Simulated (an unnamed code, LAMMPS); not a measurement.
# An extra electron or hole in glassy 30Al2O3-70P2O5 (mol %) (128 atoms), part 2 of 4

Aim: add and remove one electron in glassy 30Al2O3-70P2O5 (mol %) (128 atoms), with atoms held and relaxed, and read trapping energy and localisation.

unnamed code; Kohn-Sham DFT, PBEsol, PAW (set soft_1), plane waves.

The cell: 12 Al, 28 P and 88 O. The quench rate of 100 K/ps is many orders above laboratory rates. The network of bonds at the start is that of the classical potential that made the cell. Only the Γ point is sampled, in a cell whose shortest periodic width is 12 Å.

So far. Step 2 (Single point at the start): The r.m.s. force at the start is 1.5 eV/Å. Step 3 (Relaxation): The relaxation converged after 42 steps, 17.6 eV below its start, with a largest force component of 0.044 eV/Å.

## Step 4: Single point at the relaxed geometry

One more single point at the end of the walk gives the fuller output and checks the residual forces.

The input, input.yaml:

```yaml
crystal:
  lattice:
    - [11.90826, 0.0, 0.0]
    - [0.0, 11.90826, 0.0]
    - [0.0, 0.0, 11.90826]
  atoms:
    - { symbol: Al, position: [0.89596, 0.21223, 0.75647] }
    - { symbol: Al, position: [0.19199, 0.70278, 0.34152] }
    - { symbol: Al, position: [0.9952, 0.56686, 0.97123] }
    - { symbol: Al, position: [0.52241, 0.22546, 0.87296] }
    - { symbol: Al, position: [0.53232, 0.20636, 0.4835] }
    - { symbol: Al, position: [0.60369, 0.69922, 0.80631] }
    [... 116 atom lines left out ...]
    - { symbol: O, position: [0.20058, 0.03787, 0.39501] }
    - { symbol: O, position: [0.12122, 0.80798, 0.26028] }
    - { symbol: O, position: [0.93726, 0.91614, 0.66786] }
    - { symbol: O, position: [0.46826, 0.13714, 0.75728] }
    - { symbol: O, position: [0.02525, 0.23999, 0.69057] }
    - { symbol: O, position: [0.954, 0.90417, 0.38715] }
kpoints:
  mp_grid: { grid: [1, 1, 1] }
hamiltonian:
  xc: pbesol
  pseudopotentials: { kind: paw, paw: { folder: soft_1 }, xc_functional: pbe }
scf:
  occupations: { method: fixed }
output:
  forces: true
  stress: true
  populations: true
  dos:
    method: { smearing: { sigma: 0.08 } }
    de: 0.1
    projected: { site_lists: { Al: [Al], O: [O], P: [P] } }
  eigenvalues: true
  write_density: true
  write_potential: true
  volumetric_format: npy
```

Launch:

```console
> dft run input.yaml --threads 4 --pin off --max-ram 8192MiB --backend cpu --events-out ev --progress --plain --runs-dir out
```

Numbers of over 12 decimals in the logs are rounded to 6 here.

The program printed:

```text
[...]
Crystal: 128 atoms, lattice volume = 1688.671 Å³
Basis set: ecut = 420 eV, 32987 PW (Γ), exchange–correlation on 160×160×160 points (8 copies of the dense FFT grid, shifted against one another)
Bands: 480, of which v1, the nominal top of the filled ones, is band 352 counted from 1 (351 counted from 0)
Symmetry: 1 space group operations
[...]
k-points: 1
[...]
SCF iter   1: F=—  HF=-76509.900109 eV  |F-HF|=—  |Δ(HF+E_count)|=         —  Δρ=1.19e-1  dr2=2.21e2  ethr=3.10e-3  ⟨swp⟩=5.0  Hψ=1909  notcnv=0  defer=122
[...]
SCF iter  13: F=-76446.400538 eV  HF=-76446.400538 eV  |F-HF|=8.75e-9  |Δ(HF+E_count)|=   1.62e-7  Δρ=1.85e-6  dr2=4.32e-8  ethr=1.42e-11  ⟨swp⟩=29.0  Hψ=5948  notcnv=0
SCF 1 converged in 13 iterations: F = -76446.400538 eV  dr2 = 4.32e-8
[...]
WARN: The input density's exchange-correlation potential varies sharply where the density is thin. Do not read a vacuum level from v_tot or v_xc, or from such a field of the output density. On a cell that repeats whose density bears no net charge and no dipole along the vacuum's axis use v_es (v_loc + v_h of the components); [...]
SCF converged after 13 iterations
Free energy (F): -76446.400538 eV
[...]
Internal energy: -76446.400538 eV  (E = F + TS)
E sigma→0 (E₀):  -76446.400538 eV
Fermi energy:    2.961220 eV
[...]
--- Forces (eV/Å), atoms counted from 1 ---
  atom   1  Al    -0.00003795    -0.00276710    -0.00591435
  atom   2  Al     0.00262825     0.00847598    -0.02472996
  atom   3  Al     0.00196306    -0.00142748    -0.00841605
  atom   4  Al     0.02561077     0.01889192    -0.02515898
  atom   5  Al     0.00371533     0.00139987     0.00434138
  atom   6  Al    -0.00004322     0.00012984     0.00004911
  atom   7  Al    -0.00484704     0.00158185    -0.00840988
  atom   8  Al    -0.00289483    -0.00071722     0.00035836
  atom   9  Al    -0.01059727     0.00020580     0.00243079
  atom  10  Al    -0.00238411     0.00107964     0.00287012
  atom  11  Al     0.00942084     0.00771889     0.00554581
  atom  12  Al    -0.00016302    -0.01648591     0.00135799
  atom  13  P      0.00217142     0.00890465     0.00780178
  atom  14  P      0.00209669     0.01178335    -0.00340403
[...]
atom 127  O     -0.01607560    -0.00815926     0.00186673
  atom 128  O     -0.02070875    -0.00150011     0.00735167
  max |Σ_I F_I| component: 9.36e-5 eV/Å
--- Stress (GPa, compression-positive) ---
       -0.630168      -0.273997      -0.602432
       -0.273994      -0.733191       0.783353
       -0.602431       0.783355      -2.756429
  P = ⅓ Tr σ = -1.3733 GPa (-13.733 kbar)
--- Band table (eV) ---
[...]
--- Löwdin populations: 128 sites ---
  site symbol       q [e]
     0     Al      1.6116
     1     Al      1.6821
     2     Al      1.6671
[...]
127      O      6.6847
  spilling = 0.016276 (of n_electrons = 704.000000)
```

The job ended after 38 s (4 threads of AMD EPYC 7B13 (Zen 3), shared host; peak memory 2.4 GiB).

The program notes that the exchange-correlation potential is rough where the density is thin.

Read from the output:

| Property | Result |
| --- | --- |
| free energy | -76446.4005 eV |
| free energy per atom | -597.2375 eV/atom |
| SCF cycles | 13 |
| pressure | -1.373 GPa |
| r.m.s. force component | 0.01126 eV/Å |
| longest force | 0.0604 eV/Å |
| Fermi energy | 2.961 eV |
| gap (highest filled to lowest empty level) | 4.068 eV |
| spilling of the projection | 0.01628 |

Löwdin charges by element and coordination (they lack the spilled electrons, 0.090 e an atom on average):

| element | coordination | atoms | mean charge (e) | spread | least | most |
| --- | --- | --- | --- | --- | --- | --- |
| Al | all | 12 | 1.34 | 0.035 | 1.28 | 1.41 |
| Al | 4 | 3 | 1.39 | 0.014 | 1.38 | 1.41 |
| Al | 5 | 8 | 1.33 | 0.012 | 1.31 | 1.35 |
| Al | 6 | 1 | 1.28 | 0 | 1.28 | 1.28 |
| O | all | 88 | -0.726 | 0.0399 | -0.855 | -0.645 |
| O | 1 | 8 | -0.741 | 0.0292 | -0.777 | -0.685 |
| O | 2 | 77 | -0.721 | 0.0351 | -0.784 | -0.645 |
| O | 3 | 3 | -0.824 | 0.0437 | -0.855 | -0.762 |
| P | all | 28 | 2.12 | 0.0337 | 2.06 | 2.19 |
| P | 4 | 27 | 2.12 | 0.0342 | 2.06 | 2.19 |
| P | 5 | 1 | 2.10 | 0 | 2.10 | 2.10 |

States in the cell by windows of 1 eV, zero at the Fermi level; the larger projections on atomic orbitals stand beside the total:

| from (eV) | to (eV) | total | O p | P p | O s |
| --- | --- | --- | --- | --- | --- |
| -18 | -17 | 17.3 | 0.6 | 3.0 | 12.7 |
| -17 | -16 | 1.3 | 0.0 | 0.2 | 1.0 |
| -16 | -14 | 0.0 | 0.0 | 0.0 | 0.0 |
| -14 | -13 | 2.0 | 1.1 | 0.3 | 0.2 |
| -13 | -12 | 6.2 | 3.5 | 0.7 | 0.8 |
| -12 | -11 | 9.8 | 5.8 | 1.3 | 1.1 |
| -11 | -10 | 16.0 | 9.7 | 2.5 | 1.5 |
| -10 | -9 | 16.4 | 10.6 | 3.0 | 1.0 |
| -9 | -8 | 23.4 | 15.9 | 3.1 | 1.3 |
| -8 | -7 | 28.3 | 19.4 | 3.5 | 2.1 |
| -7 | -6 | 43.8 | 31.3 | 5.6 | 3.3 |
| -6 | -5 | 46.5 | 36.6 | 4.3 | 3.3 |
| -5 | -4 | 59.6 | 50.7 | 3.1 | 2.8 |
| -4 | -3 | 76.2 | 68.1 | 2.7 | 2.3 |
| -3 | -2 | 90.3 | 83.8 | 2.2 | 1.6 |
| -2 | -1 | 74.3 | 70.6 | 1.3 | 0.7 |
| -1 | 0 | 34.4 | 32.8 | 0.7 | 0.2 |
| 0 | 1 | 0.8 | 0.7 | 0.0 | 0.0 |
| 1 | 3 | 0.0 | 0.0 | 0.0 | 0.0 |
| 3 | 4 | 0.4 | 0.0 | 0.0 | 0.1 |
| 4 | 5 | 4.1 | 0.5 | 0.4 | 0.9 |

The curve was stored every 0.100 eV, coarse against its broadening of 0.08 eV, so these counts are rough.

With fixed occupations the program's Fermi level is the highest filled level; weight inside the gap is the broadening of levels at its edges.

Between -24 and -18 eV lie 157 more states.

The levels nearest the highest filled one (over half full), pooled over k-points and spins:

| level less the highest filled one (eV) | occupation |
| --- | --- |
| -0.500 | 2 |
| -0.461 | 2 |
| -0.408 | 2 |
| -0.391 | 2 |
| -0.333 | 2 |
| 0 | 2 |
| 4.07 | 0 |
| 4.73 | 0 |
| 5.06 | 0 |
| 5.37 | 0 |
| 5.56 | 0 |
| 5.63 | 0 |

Electrostatic potential energy in the ac plane at fractional y = 0.295, with atoms of Al and P and O within 0.2 Å of it. With pseudopotentials it is smooth inside the atoms' cores, unlike the true potential.

Ten even steps from '0' (-36 eV) to '9' (10 eV), each cell a mean:
```
9999999975346899998799999986312689
9999999874236888876689999998522689
9999999987631378766789999999611599
9999999998720168766789999999866899
9999999999876789888753589999888889
9999999999889999999610068999877788
7789985479999999999841134675677788
6578862149999999999984000210048898
7655676689999999999985000220159999
7555578999999999999973124787899998
8766789999999999988830028999999999
9877899999999975688851159999999999
8313899999999953477888999999999999
8314899999999987888899999999999999
6324799999999999999999999999999998
2000478999999999999999999999999987
2000101488888999999999999999999875
6435300276556899998889999988889987
9888866766875775467788768988888999
9999999856985640027889878998889999
9999999975556873258999999996226999
9999999842488999999999999993003899
9999999500179999999999999996225899
9999999831378999999999999986323689
```
Columns run along a (11.9 Å; values clipped at the 3rd and 97th percentile), rows up along c (11.9 Å). Atoms in or near the plane, at fractional coordinates: Al at (0.31, 0.20), P at (0.06, 0.33), O at (0.17, 0.28), O at (0.47, 0.17), O at (0.85, 0.10), O at (0.62, 0.76), O at (0.64, 0.55), O at (0.81, 0.66), O at (0.27, 0.05).

Valence density in the ac plane at fractional y = 0.295, with atoms of Al and P and O within 0.2 Å of it. It is the smooth field of the valence electrons, not physical close to the nuclei.

Values in e/Å³, 13 rows by 16 columns, each cell a mean:
```
0.0 0.0 0.0 0.2 0.6 0.6 0.3 0.1 0.6 0.7 0.1 0.0 0.2 1.0 1.2 0.2
0.0 0.0 0.1 0.1 0.4 2.6 2.2 0.3 0.3 0.3 0.1 0.0 0.1 1.3 2.0 0.2
0.1 0.0 0.1 0.1 0.2 1.0 0.9 0.1 0.2 1.7 2.4 0.3 0.1 0.2 0.2 0.1
0.9 0.4 0.6 1.6 0.4 0.1 0.0 0.0 0.1 1.7 2.8 0.7 1.1 1.4 0.2 0.3
0.8 0.4 0.7 1.7 0.4 0.0 0.0 0.0 0.0 0.3 0.8 0.6 2.9 3.9 0.3 0.2
0.1 0.2 0.1 0.1 0.0 0.0 0.1 0.2 0.1 1.5 4.6 0.9 0.2 0.2 0.0 0.0
1.0 1.6 0.2 0.0 0.0 0.1 0.7 1.6 0.4 0.8 1.9 0.3 0.0 0.0 0.0 0.1
1.2 1.8 0.2 0.0 0.0 0.0 0.2 0.5 0.2 0.1 0.0 0.0 0.0 0.0 0.0 0.1
0.6 0.6 1.4 0.8 0.1 0.0 0.0 0.0 0.1 0.0 0.0 0.0 0.0 0.0 0.2 0.6
0.6 0.7 3.7 2.6 0.2 0.1 0.1 0.4 0.3 0.2 0.4 0.3 0.1 0.1 0.2 0.7
0.1 0.1 0.3 0.3 0.1 0.1 0.8 4.6 1.6 0.2 0.7 0.6 0.2 0.5 0.3 0.1
0.0 0.0 0.0 0.6 2.1 0.5 0.3 1.1 0.4 0.1 0.1 0.1 0.7 5.1 1.8 0.1
0.0 0.0 0.1 1.4 4.6 0.8 0.1 0.0 0.1 0.1 0.0 0.0 0.3 1.4 0.7 0.1
```
Columns run along a (11.9 Å), rows up along c (11.9 Å). Atoms in or near the plane, at fractional coordinates: Al at (0.31, 0.20), P at (0.06, 0.33), O at (0.17, 0.28), O at (0.47, 0.17), O at (0.85, 0.10), O at (0.62, 0.76), O at (0.64, 0.55), O at (0.81, 0.66), O at (0.27, 0.05).

Filled and empty levels are parted by 4.07 eV (at Γ alone); a semilocal functional tends to put such gaps too low. In a disordered cell it changes from sample to sample, and tail or defect levels can set it. Mean Löwdin charges: Al +1.34, O -0.73, P +2.12 e (they miss 1.6 % of the electrons, so they add up to more than the cell's charge).

## Step 5: An extra electron, atoms held

The electron count changes by one with the atoms held: a vertical process, on a uniform background, with spin and a narrow Fermi–Dirac smearing. Its energy against the neutral cell hangs on the program's zero of potential.

The input, input.yaml:

```yaml
crystal:
  lattice:
    - [11.90826, 0.0, 0.0]
    - [0.0, 11.90826, 0.0]
    - [0.0, 0.0, 11.90826]
  atoms:
    [... the 128 atom lines of step 4 ...]
total_charge: -1
kpoints:
  mp_grid: { grid: [1, 1, 1] }
hamiltonian:
  xc: pbesol
  pseudopotentials: { kind: paw, paw: { folder: soft_1 }, xc_functional: pbe }
scf:
  occupations: { method: fermi_dirac, width: 0.01 }
  lower_state_search: "off"
output:
  forces: true
  stress: true
  populations: intrinsic
  dos:
    method: { smearing: { sigma: 0.15 } }
    de: 0.1
    projected: { site_lists: { Al: [Al], O: [O], P: [P] } }
  eigenvalues: true
  write_density: true
  write_potential: true
  volumetric_format: npy
magnetization:
  spin_polarized: true
  initial_magnetization: 1
```

The program printed:

```text
[...]
Crystal: 128 atoms, lattice volume = 1688.671 Å³
Basis set: ecut = 420 eV, 32987 PW (Γ), exchange–correlation on 160×160×160 points (8 copies of the dense FFT grid, shifted against one another)
Bands: 481, of which v1, the nominal top of the filled ones, is band 353 counted from 1 (352 counted from 0)
Symmetry: 1 space group operations
[...]
k-points: 1
[...]
Starting moments: Σ|m| = 1 μB on 128 of 128 sites
[...]
SCF iter   1: F=—  HF=-76500.131763 eV  |F-HF|=—  |Δ(HF+E_count)|=         —  Δρ=5.86e-2 (↑5.81e-2 ↓5.86e-2)  dr2=2.15e2  dr2_m=1.35e-2  M=1.000 μB ∫|m|=1.006 μB  β_m=1.00  ethr=3.10e-3  ⟨swp⟩=7.0  Hψ=5008  notcnv=0  defer=93
[...]
spin=Collinear: Resta preconditioning applied to the charge; magnetization (m = ρ↑ − ρ↓) channel mixes plain (no charge-response kernel on spin).
SCF iter   2: F=—  HF=-76452.544217 eV  |F-HF|=—  |Δ(HF+E_count)|=         —  Δρ=2.81e-2 (↑2.80e-2 ↓2.81e-2)  dr2=5.08e1  dr2_m=1.49e-3  M=0.982 μB ∫|m|=1.016 μB  β_m=0.30  ethr=3.10e-3  ⟨swp⟩=3.0  Hψ=1795  notcnv=0  defer=242
[...]
SCF iter   8: F=—  HF=-76439.324469 eV  |F-HF|=—  |Δ(HF+E_count)|=   2.02e-2  Δρ=3.32e-4 (↑3.01e-4 ↓3.32e-4)  dr2=3.79e-3  dr2_m=6.92e-4  M=0.754 μB ∫|m|=0.797 μB  β_m=0.30  ethr=2.84e-6  ⟨swp⟩=4.0  Hψ=1340  notcnv=0  defer=240
[...]
spin-set hold released at iteration 8 (site moments contracting): the magnetisation degrees of freedom join the quasi-Newton model from the next iteration; the mixer history was flushed
SCF iter   9: F=—  HF=-76439.326628 eV  |F-HF|=—  |Δ(HF+E_count)|=   2.16e-3  Δρ=2.31e-4 (↑2.31e-4 ↓2.30e-4)  dr2=1.99e-3  dr2_m=4.47e-4  M=0.771 μB ∫|m|=0.813 μB  β_m=0.65  ethr=5.38e-7  ⟨swp⟩=2.0  Hψ=1146  notcnv=0  defer=240
SCF iter  10: F=—  HF=-76439.331048 eV  |F-HF|=—  |Δ(HF+E_count)|=   4.42e-3  Δρ=9.16e-5 (↑9.16e-5 ↓7.59e-5)  dr2=3.94e-4  dr2_m=6.03e-5  M=0.824 μB ∫|m|=0.867 μB  β_m=0.76  ethr=2.82e-7  ⟨swp⟩=3.5  Hψ=1458  notcnv=0  defer=240
[...]
SCF iter  15: F=-76439.331929 eV  HF=-76439.331929 eV  |F-HF|=6.53e-8  |Δ(HF+E_count)|=   5.74e-7  Δρ=1.38e-6 (↑1.10e-6 ↓1.38e-6)  dr2=9.90e-8  dr2_m=6.15e-9  M=0.864 μB ∫|m|=0.914 μB  β_m=0.79  ethr=1.42e-11  ⟨swp⟩=24.0  Hψ=11054  notcnv=0
SCF iter  16: F=-76439.331929 eV  HF=-76439.331929 eV  |F-HF|=7.32e-9  |Δ(HF+E_count)|=   1.03e-7  Δρ=5.60e-7 (↑5.60e-7 ↓4.88e-7)  dr2=1.95e-8  dr2_m=6.31e-10  M=0.864 μB ∫|m|=0.914 μB  ethr=1.40e-11  ⟨swp⟩=9.0  Hψ=6755  notcnv=0
SCF 1 converged in 16 iterations: F = -76439.331929 eV  dr2 = 1.95e-8
[...]
SCF converged after 16 iterations
Magnetization: 0.8643 μB (352.9322 up, 352.0678 down)
Absolute magnetization: 0.9129 μB (∫|ρ↑−ρ↓|, with the PAW one-centre terms)
[...]
Per-site moments (μB) at R_I (Å): [(0.000891028, 0.720272), (0.00157583, 0.739690), (0.00124111, 0.719071), (0.00152006, 0.762801), (0.000563518, 0.723774), [...]
Free energy (F): -76439.331929 eV
[...]
Internal energy: -76439.326969 eV  (E = F + TS)
E sigma→0 (E₀):  -76439.329449 eV
Entropy (-TS):   -0.004960 eV (-0.039 meV/atom)
Fermi energy:    7.121794 eV
[...]
Σ components = -76439.331929   (vs F -76439.331929, Δ=0.00e0)
--- Forces (eV/Å), atoms counted from 1 ---
  atom   1  Al     0.00435758     0.02104948     0.01234583
  atom   2  Al    -0.05510938     0.01250864    -0.05558305
  atom   3  Al    -0.09021768     0.09177866     0.04578418
  atom   4  Al     0.11074603     0.02790083    -0.00186585
[...]
atom 128  O      0.07717925     0.10077677     0.09287592
  max |Σ_I F_I| component: 2.67e-5 eV/Å
--- Stress (GPa, compression-positive) ---
        0.222784      -0.295319      -0.592308
       -0.295317       0.125363       0.813185
       -0.592307       0.813186      -1.832710
  P = ⅓ Tr σ = -0.4949 GPa (-4.949 kbar)
--- Band table (eV) ---
[...]
--- intrinsic populations: 128 sites ---
  site symbol       q [e]    m [muB]
     0     Al      1.6417     0.0142
     1     Al      1.7107     0.0148
     2     Al      1.6964     0.0141
[...]
127      O      6.8309     0.0020
  spilling = -0.000000 (of n_electrons = 705.000000)
```

Elapsed: 90 s, on 4 threads; peak memory 4.1 GiB.

An extra electron, atoms held: the energy stands 7.07 eV above that of the reference, with a moment of 0.86 μB.

The levels nearest the highest filled one (over half full), pooled over k-points and spins:

| level less the highest filled one (eV) | occupation |
| --- | --- |
| -4.52 | 1 |
| -4.18 | 1 |
| -4.18 | 1 |
| 0 | 0.932 |
| 0.0524 | 0.068 |
| 0.752 | 0 |
| 0.859 | 0 |
| 1.00 | 0 |

Spin density in the ac plane at fractional y = 0.295, with atoms of Al and P and O within 0.2 Å of it.

Ten even steps from '0' (-0.90 × 1e-3 e/Å³) to '9' (5.60 × 1e-3 e/Å³), each cell a mean:
```
1111111111121111111111111234321111
1111111122211111211111111122112111
1111111111111111221111111111134211
2222221111123112222111111111111112
2222222221111112222112111111111222
1111221111111112221149611111112222
1111110011122222111125312112111221
1111110011112221111111112137411111
1112211011111111111112111123111222
3334442111111111111112211111111223
3334443222111111111125521111112222
1111222222111111111111011111111222
1353111211111100111111111111111111
1253111111111111111222111111111111
2222111111222111111122122222221112
3333111112222221111111112222221111
1221275112333221111121112233331111
1231263013444321111221111234432111
1221111122223211211221111123432111
1111111122112111321221111112221111
1111111111111111111111111112311111
1111111111111111111111111114862111
1111111123211111111111111111221111
1111111112111111111111111223222211
```
Columns run along a (11.9 Å), rows up along c (11.9 Å). Atoms in or near the plane, at fractional coordinates: Al at (0.31, 0.20), P at (0.06, 0.33), O at (0.17, 0.28), O at (0.47, 0.17), O at (0.85, 0.10), O at (0.62, 0.76), O at (0.64, 0.55), O at (0.81, 0.66), O at (0.27, 0.05).

(Continued in part 3 of 4.)

[Logs are printed without paths, hosts, clocks, repeated set-up lines and the standing remarks that a program may print on its own settings, such as how far it seeks lower states.]

[Hosts, paths, dates, database ids (printed as entryN), source tags and the programs' standing remarks are cut or masked in the printed files.]
